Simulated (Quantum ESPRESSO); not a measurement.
# BP(110), H on both faces: a series in the number of layers, part 3 of 11

Aim: how the results for BP(110), H on both faces change with the number of layers.

Quantum ESPRESSO 7.5; plane-wave DFT, PBE, GBRV ultrasoft pseudopotentials.

So far. Step 2 (Relaxing cell and ions of the reference):  The last row is no step: it is a fresh SCF in the final cell with a new plane-wave basis, +0 meV from the row before.

### 4. Relaxation with pw.x, 3 layers

What the set-up leaves free in this member is relaxed.

System of this step: BP(110), H on both faces, 3 layers. The cell holds 10 atoms: 4 H, 3 B and 3 P. Cell: a = 4.545 Å, b = 3.215 Å, c = 21.538 Å, α = 90.0°, β = 90.0°, γ = 90.0°. It derives from BP. Vacuum lies along c.

m0.relax.in

```
&control
  prefix = 'm0.relax'
  outdir = './out'
  pseudo_dir = './pseudo'
  nstep = 80
  forc_conv_thr = 0.0006
  calculation = 'relax'
/
&system
  ibrav = 0
  nat = 10
  ntyp = 3
  ecutwfc = 40
  ecutrho = 200
  occupations = 'smearing'
  smearing = 'fd'
  degauss = 0.002
/
&electrons
  conv_thr = 1e-08
  mixing_beta = 0.4
  electron_maxstep = 120
  mixing_mode = 'plain'
/
&ions
/
ATOMIC_SPECIES
  H   1.0080  h_pbe_v1.4.uspp.F.UPF
  B   10.8100  b_pbe_v1.4.uspp.F.UPF
  P   30.9738  p_pbe_v1.5.uspp.F.UPF
CELL_PARAMETERS angstrom
  4.54541306200000 0.00000000000000 0.00000000000000
  0.00000000000000 3.21512276000000 0.00000000000000
  0.00000000000000 0.00000000000000 21.53769084318572
ATOMIC_POSITIONS crystal
  H   0.431452941700 0.500000000000 0.371186360416
  H   0.847731797100 0.000000000000 0.379899691748
  B   0.000000000000 0.000000000000 0.425360550873
  P   0.250000000000 0.500000000000 0.425360550873
  B   0.500000000000 0.500000000000 0.500000000000
  P   0.750000000000 0.000000000000 0.500000000000
  B   0.000000000000 0.000000000000 0.574639449127
  P   0.250000000000 0.500000000000 0.574639449127
  H   0.847731797100 0.000000000000 0.620100308252
  H   0.431452941700 0.500000000000 0.628813639584
K_POINTS automatic
  4 6 1 0 0 0
```

On the command line:

```sh
OMP_NUM_THREADS=1 mpirun -n 4 pw.x -nk 2 -in m0.relax.in > m0.relax.out
```

The program printed:

```text
[banner, memory and clock lines left out]
Program PWSCF v.7.5 starts

          URL

     Message from routine setup:
     using ibrav=0 with symmetry is DISCOURAGED, use correct ibrav instead

     bravais-lattice index     =            0
     lattice parameter (alat)  =       8.5896  a.u.
     unit-cell volume          =    2124.0594 (a.u.)^3
     number of atoms/cell      =           10
     number of atomic types    =            3
     number of electrons       =        28.00
     number of Kohn-Sham states=           18
     kinetic-energy cutoff     =      40.0000  Ry
     charge density cutoff     =     200.0000  Ry
     scf convergence threshold =      1.0E-08
     mixing beta               =       0.4000
     number of iterations used =            8  plain     mixing
     energy convergence thresh.=      1.0E-04
     force convergence thresh. =      6.0E-04
     Exchange-correlation=  SLA  PW   PBX  PBC
                           (   1   4   3   4   0   0   0)
     nstep                     =           80

     celldm(1)=   8.589586  celldm(2)=   0.000000  celldm(3)=   0.000000
     celldm(4)=   0.000000  celldm(5)=   0.000000  celldm(6)=   0.000000

     crystal axes: (cart. coord. in units of alat)
               a(1) = (   1.000000   0.000000   0.000000 )
               a(2) = (   0.000000   0.707333   0.000000 )
               a(3) = (   0.000000   0.000000   4.738335 )

     reciprocal axes: (cart. coord. in units 2 pi/alat)
               b(1) = (  1.000000  0.000000  0.000000 )
               b(2) = (  0.000000  1.413760  0.000000 )
               b(3) = (  0.000000  0.000000  0.211045 )

     PseudoPot. # 1 for H  read from file:
     ./pseudo/h_pbe_v1.4.uspp.F.UPF
     Pseudo is Ultrasoft, Zval =  1.0
     Generated by new atomic code, or converted to UPF format
     Using radial grid of  615 points,  2 beta functions with:
                l(1) =   0
                l(2) =   0
     Q(r) pseudized with  8 coefficients,  rinner =    0.700

     PseudoPot. # 2 for B  read from file:
     ./pseudo/b_pbe_v1.4.uspp.F.UPF
     Pseudo is Ultrasoft + core correction, Zval =  3.0
     Generated by new atomic code, or converted to UPF format
     Using radial grid of  781 points,  4 beta functions with:
                l(1) =   0
                l(2) =   0
                l(3) =   1
                l(4) =   1
     Q(r) pseudized with  8 coefficients,  rinner =    1.100   1.100   1.100

     PseudoPot. # 3 for P  read from file:
     ./pseudo/p_pbe_v1.5.uspp.F.UPF
     Pseudo is Ultrasoft + core correction, Zval =  5.0
     Generated by new atomic code, or converted to UPF format
     Using radial grid of  903 points,  6 beta functions with:
                l(1) =   0
                l(2) =   0
                l(3) =   1
                l(4) =   1
                l(5) =   2
                l(6) =   2
     Q(r) pseudized with  8 coefficients,  rinner =    1.300   1.300   1.300
                                                       1.300   1.300

     atomic species   valence    mass     pseudopotential
     H                 1.00     1.00800     H ( 1.00)
     B                 3.00    10.81000     B ( 1.00)
     P                 5.00    30.97380     P ( 1.00)

      4 Sym. Ops. (no inversion) found

   Cartesian axes

     site n.     atom                  positions (alat units)
         1        H      tau(   1) = (   0.4314529   0.3536667   1.7588054  )
         2        H      tau(   2) = (   0.8477318   0.0000000   1.8000921  )
         3        B      tau(   3) = (   0.0000000   0.0000000   2.0155009  )
         4        P      tau(   4) = (   0.2500000   0.3536667   2.0155009  )
         5        B      tau(   5) = (   0.5000000   0.3536667   2.3691676  )
         6        P      tau(   6) = (   0.7500000   0.0000000   2.3691676  )
         7        B      tau(   7) = (   0.0000000   0.0000000   2.7228343  )
         8        P      tau(   8) = (   0.2500000   0.3536667   2.7228343  )
         9        H      tau(   9) = (   0.8477318   0.0000000   2.9382431  )
        10        H      tau(  10) = (   0.4314529   0.3536667   2.9795298  )

     number of k points=    12  Fermi-Dirac smearing, width (Ry)=  0.0020
                       cart. coord. in units 2pi/alat
        k(    1) = (   0.0000000   0.0000000   0.0000000), wk =   0.0833333
        k(    2) = (   0.0000000   0.2356267   0.0000000), wk =   0.1666667
        k(    3) = (   0.0000000   0.4712534   0.0000000), wk =   0.1666667
        k(    4) = (   0.0000000  -0.7068802   0.0000000), wk =   0.0833333
        k(    5) = (   0.2500000   0.0000000   0.0000000), wk =   0.1666667
        k(    6) = (   0.2500000   0.2356267   0.0000000), wk =   0.3333333
        k(    7) = (   0.2500000   0.4712534   0.0000000), wk =   0.3333333
        k(    8) = (   0.2500000  -0.7068802   0.0000000), wk =   0.1666667
        k(    9) = (  -0.5000000   0.0000000   0.0000000), wk =   0.0833333
        k(   10) = (  -0.5000000   0.2356267   0.0000000), wk =   0.1666667
        k(   11) = (  -0.5000000   0.4712534   0.0000000), wk =   0.1666667
        k(   12) = (  -0.5000000  -0.7068802   0.0000000), wk =   0.0833333

     Dense  grid:   101499 G-vectors     FFT dimensions: (  40,  27, 192)

     Smooth grid:    72613 G-vectors     FFT dimensions: (  36,  25, 180)

     Initial potential from superposition of free atoms

     starting charge      27.9986, renormalised to      28.0000

     negative rho (up, down):  1.454E-04 0.000E+00
     Starting wfcs are   28 randomized atomic wfcs

     per-process dynamical memory:    49.5 Mb

     Self-consistent Calculation

     iteration #  1     ecut=    40.00 Ry     beta= 0.40
     Davidson diagonalization with overlap
     ethr =  1.00E-02,  avg # of iterations =  3.2

     negative rho (up, down):  2.067E-04 0.000E+00

     total energy              =     -70.54306642 Ry
     estimated scf accuracy    <       0.78479745 Ry

     iteration #  2     ecut=    40.00 Ry     beta= 0.40
     Davidson diagonalization with overlap
     ethr =  2.80E-03,  avg # of iterations =  2.0

     negative rho (up, down):  2.704E-04 0.000E+00

     total energy              =     -70.57027384 Ry
     estimated scf accuracy    <       0.11551051 Ry

     iteration #  3     ecut=    40.00 Ry     beta= 0.40
     Davidson diagonalization with overlap
     ethr =  4.13E-04,  avg # of iterations =  4.8

     negative rho (up, down):  3.442E-04 0.000E+00

     total energy              =     -70.58254883 Ry
     estimated scf accuracy    <       0.01539348 Ry

     iteration #  4     ecut=    40.00 Ry     beta= 0.40
[...]
ethr =  1.84E-10,  avg # of iterations =  1.6

     negative rho (up, down):  4.248E-04 0.000E+00

     total energy              =     -70.59063160 Ry
     estimated scf accuracy    <          6.2E-09 Ry

     iteration #  5     ecut=    40.00 Ry     beta= 0.40
     Davidson diagonalization with overlap
     ethr =  2.21E-11,  avg # of iterations =  4.9

     negative rho (up, down):  4.248E-04 0.000E+00

     total energy              =     -70.59063160 Ry
     estimated scf accuracy    <          6.3E-10 Ry

     iteration #  6     ecut=    40.00 Ry     beta= 0.40
     Davidson diagonalization with overlap
     ethr =  2.26E-12,  avg # of iterations =  3.5

     negative rho (up, down):  4.248E-04 0.000E+00

     total energy              =     -70.59063160 Ry
     estimated scf accuracy    <          1.4E-10 Ry

     iteration #  7     ecut=    40.00 Ry     beta= 0.40
     Davidson diagonalization with overlap
     ethr =  4.93E-13,  avg # of iterations =  4.5

     negative rho (up, down):  4.248E-04 0.000E+00

     End of self-consistent calculation

          k = 0.0000 0.0000 0.0000 (  9057 PWs)   bands (ev):

   -15.8009 -13.9450 -11.9724  -9.3033  -7.9639  -7.8663  -6.4459  -5.5458
    -5.4934  -4.5443  -2.9785  -2.7497  -2.5854  -1.5016   0.9723   1.5759
     2.2123   2.7189

          k = 0.0000 0.2356 0.0000 (  9094 PWs)   bands (ev):

   -15.4771 -13.6505 -11.7864  -9.2251  -7.9954  -7.6421  -6.2161  -5.9090
    -5.5403  -5.3808  -4.2875  -3.1006  -2.9873  -2.6919   1.4657   2.2188
     2.5263   2.9685

          k = 0.0000 0.4713 0.0000 (  9106 PWs)   bands (ev):

   -14.5374 -12.8508 -11.7811  -9.2255  -8.6751  -7.2424  -6.6642  -6.1513
    -5.9041  -5.2069  -4.8547  -4.7399  -4.2343  -3.1664   1.2932   1.6461
     2.9418   3.0422

          k = 0.0000-0.7069 0.0000 (  9080 PWs)   bands (ev):

   -13.3404 -12.8174 -12.1810  -9.5491  -8.4564  -8.0826  -6.3087  -5.8315
    -5.8265  -5.6229  -5.2248  -4.8561  -4.3700  -3.8569   1.3956   1.4451
     1.6961   2.5907

          k = 0.2500 0.0000 0.0000 (  9045 PWs)   bands (ev):

   -15.4594 -13.7953 -12.9169  -9.2247  -8.9435  -7.0599  -6.2581  -5.6641
    -4.4516  -4.2353  -3.0431  -2.9202  -2.5110  -2.1793   1.0899   2.0992
     2.7929   2.8283

          k = 0.2500 0.2356 0.0000 (  9048 PWs)   bands (ev):

   -15.1418 -13.5058 -12.6708  -9.0364  -8.7944  -7.1867  -6.1204  -6.0346
    -4.9238  -4.8545  -4.0519  -3.9689  -3.1140  -2.5883   1.9243   2.8382
     3.0718   3.2642

          k = 0.2500 0.4713 0.0000 (  9078 PWs)   bands (ev):

   -14.2329 -12.7279 -12.2156  -9.1522  -8.8171  -7.7771  -7.0781  -6.2170
    -5.7466  -5.4967  -4.7015  -4.3833  -3.6174  -3.4627   1.9718   2.1743
     2.8809   3.3381

          k = 0.2500-0.7069 0.0000 (  9100 PWs)   bands (ev):

   -13.1797 -12.6052 -12.0963  -9.3918  -8.8968  -8.8500  -7.1860  -6.1585
    -6.0237  -5.4492  -4.5816  -4.5038  -4.1334  -3.8013   1.6032   2.2410
     2.6201   2.9937

          k =-0.5000 0.0000 0.0000 (  9042 PWs)   bands (ev):

   -14.6915 -14.1387 -13.6201  -9.6403  -8.8070  -7.6351  -5.8617  -4.5161
    -3.9269  -3.4537  -3.4496  -3.2685  -2.8593  -2.6563   1.4083   2.1384
     2.8322   3.4768

          k =-0.5000 0.2356 0.0000 (  9050 PWs)   bands (ev):

   -14.3983 -13.8365 -13.3375  -9.4185  -8.5943  -7.5620  -5.6939  -5.5996
    -5.3122  -4.6328  -4.1196  -3.2366  -3.1319  -3.0500   2.3685   3.2953
     3.5011   3.6002

          k =-0.5000 0.4713 0.0000 (  9094 PWs)   bands (ev):

   -13.6137 -13.0144 -12.5888  -9.0295  -8.6463  -8.2760  -7.5085  -6.3803
    -6.2379  -5.4530  -4.2360  -3.9185  -3.6180  -3.4596   2.5313   3.1211
     3.5989   3.8845

          k =-0.5000-0.7069 0.0000 (  9120 PWs)   bands (ev):

   -12.9881 -12.3288 -12.0054  -9.5649  -9.4360  -9.2027  -7.3159  -6.5047
    -5.9941  -5.9802  -4.5438  -4.1458  -3.7507  -3.7340   2.8894   3.0751
     3.3963   3.5729

     the Fermi energy is    -0.9008 ev

!    total energy              =     -70.59063160 Ry
     estimated scf accuracy    <          1.9E-11 Ry
     smearing contrib. (-TS)   =      -0.00000000 Ry
     internal energy E=F+TS    =     -70.59063160 Ry

     The total energy is F=E-TS. E is the sum of the following terms:
     one-electron contribution =    -683.89941672 Ry
     hartree contribution      =     347.60966358 Ry
     xc contribution           =     -29.73088939 Ry
     ewald contribution        =     295.43001093 Ry

     convergence has been achieved in   7 iterations

     negative rho (up, down):  4.248E-04 0.000E+00

     Forces acting on atoms (cartesian axes, Ry/au):

     atom    1 type  1   force =     0.00022832    0.00000000   -0.00028078
     atom    2 type  1   force =     0.00000161    0.00000000   -0.00062212
     atom    3 type  2   force =    -0.00031554    0.00000000    0.00000601
     atom    4 type  3   force =     0.00009333    0.00000000    0.00018428
     atom    5 type  2   force =     0.00031994    0.00000000    0.00000000
     atom    6 type  3   force =    -0.00033535    0.00000000    0.00000000
     atom    7 type  2   force =    -0.00031554    0.00000000   -0.00000601
     atom    8 type  3   force =     0.00009333   -0.00000000   -0.00018428
     atom    9 type  1   force =     0.00000161    0.00000000    0.00062212
     atom   10 type  1   force =     0.00022832    0.00000000    0.00028078

     Total force =     0.001239     Total SCF correction =     0.000007
     Energy error            =      2.8E-06 Ry
     Gradient error          =      6.2E-04 Ry/Bohr

     number of scf cycles    =  13
     number of bfgs steps    =  12

     energy             old  =     -70.5906287846 Ry
     energy             new  =     -70.5906316006 Ry

     CASE: energy            _new < energy            _old

     new trust radius        =       0.0032461024 bohr
     new conv_thr            =            1.0E-10 Ry

ATOMIC_POSITIONS (crystal)
H                0.4256491782        0.5000000000        0.3742799537
H                0.8541513799       -0.0000000000        0.3785496451
B                0.0020249601        0.0000000000        0.4252742861
P                0.2430961232        0.5000000000        0.4278872107
B                0.5052251080        0.5000000000        0.5000000000
P                0.7533010866        0.0000000000        0.5000000000
B                0.0020249601       -0.0000000000        0.5747257139
P                0.2430961232        0.5000000000        0.5721127893
H                0.8541513799        0.0000000000        0.6214503549
H                0.4256491782        0.5000000000        0.6257200463

     XML data file
     NEW-OLD atomic charge density approx. for the potential

     negative rho (up, down):  4.241E-04 0.000E+00

     per-process dynamical memory:    82.2 Mb

     Self-consistent Calculation

     iteration #  1     ecut=    40.00 Ry     beta= 0.40
     Davidson diagonalization with overlap
     ethr =  1.00E-06,  avg # of iterations =  2.0

     Threshold (ethr) on eigenvalues was too large:
     Diagonalizing with lowered threshold

     Davidson diagonalization with overlap
     ethr =  4.55E-09,  avg # of iterations =  4.0

     negative rho (up, down):  4.241E-04 0.000E+00

     total energy              =     -70.59063408 Ry
     estimated scf accuracy    <       0.00000226 Ry

     iteration #  2     ecut=    40.00 Ry     beta= 0.40
     Davidson diagonalization with overlap
     ethr =  8.07E-09,  avg # of iterations =  2.0

     negative rho (up, down):  4.242E-04 0.000E+00

     total energy              =     -70.59063437 Ry
     estimated scf accuracy    <       0.00000029 Ry

     iteration #  3     ecut=    40.00 Ry     beta= 0.40
     Davidson diagonalization with overlap
     ethr =  1.03E-09,  avg # of iterations =  1.8

     negative rho (up, down):  4.242E-04 0.000E+00

     total energy              =     -70.59063439 Ry
     estimated scf accuracy    <       0.00000007 Ry

     iteration #  4     ecut=    40.00 Ry     beta= 0.40
     Davidson diagonalization with overlap
     ethr =  2.56E-10,
```

Wall time 2 min (4 MPI ranks of Arm Neoverse V2, shared host); peak memory 0.68 GiB.

Relaxation path:

```csv
step,energy less that of the first step (eV),largest force (eV/Å)
1,0.0000,0.9208
2,-0.0387,0.4380
3,-0.0612,0.4057
4,-0.0749,0.2266
5,-0.0799,0.1299
6,-0.0818,0.1010
7,-0.0834,0.1019
8,-0.0848,0.1129
9,-0.0859,0.0724
10,-0.0863,0.0277
11,-0.0864,0.0164
12,-0.0864,0.0178
13,-0.0864,0.0160
14,-0.0865,0.0146
```

The atoms that moved most (Å):

```csv
atom,dx,dy,dz,length
H1,-0.026,0.000,0.067,0.072
H10,-0.026,0.000,-0.067,0.072
P8,-0.031,0.000,-0.054,0.063
P4,-0.031,0.000,0.054,0.063
H9,0.029,0.000,0.029,0.041
H2,0.029,0.000,-0.029,0.041
B5,0.024,0.000,0.000,0.024
P6,0.015,0.000,0.000,0.015
```

The relaxation lowers the energy by 9 meV an atom.

Numbers from this step:

```
free energy  : -960.4345 eV
Fermi energy : -0.9006 eV
```

(Part 3 of 11 ends here.)

[Logs are printed without paths, hosts, clocks, repeated set-up lines and the standing remarks that a program may print on its own settings, such as how far it seeks lower states.]

[Hosts, paths, dates, database ids (printed as entryN), source tags and the programs' standing remarks are cut or masked in the printed files.]

[Maps of the electrostatic potential energy from the unnamed code leave out the sawtooth potential of an applied field or a dipole correction, so their vacuum need not be flat; planar profiles and work functions include it.]
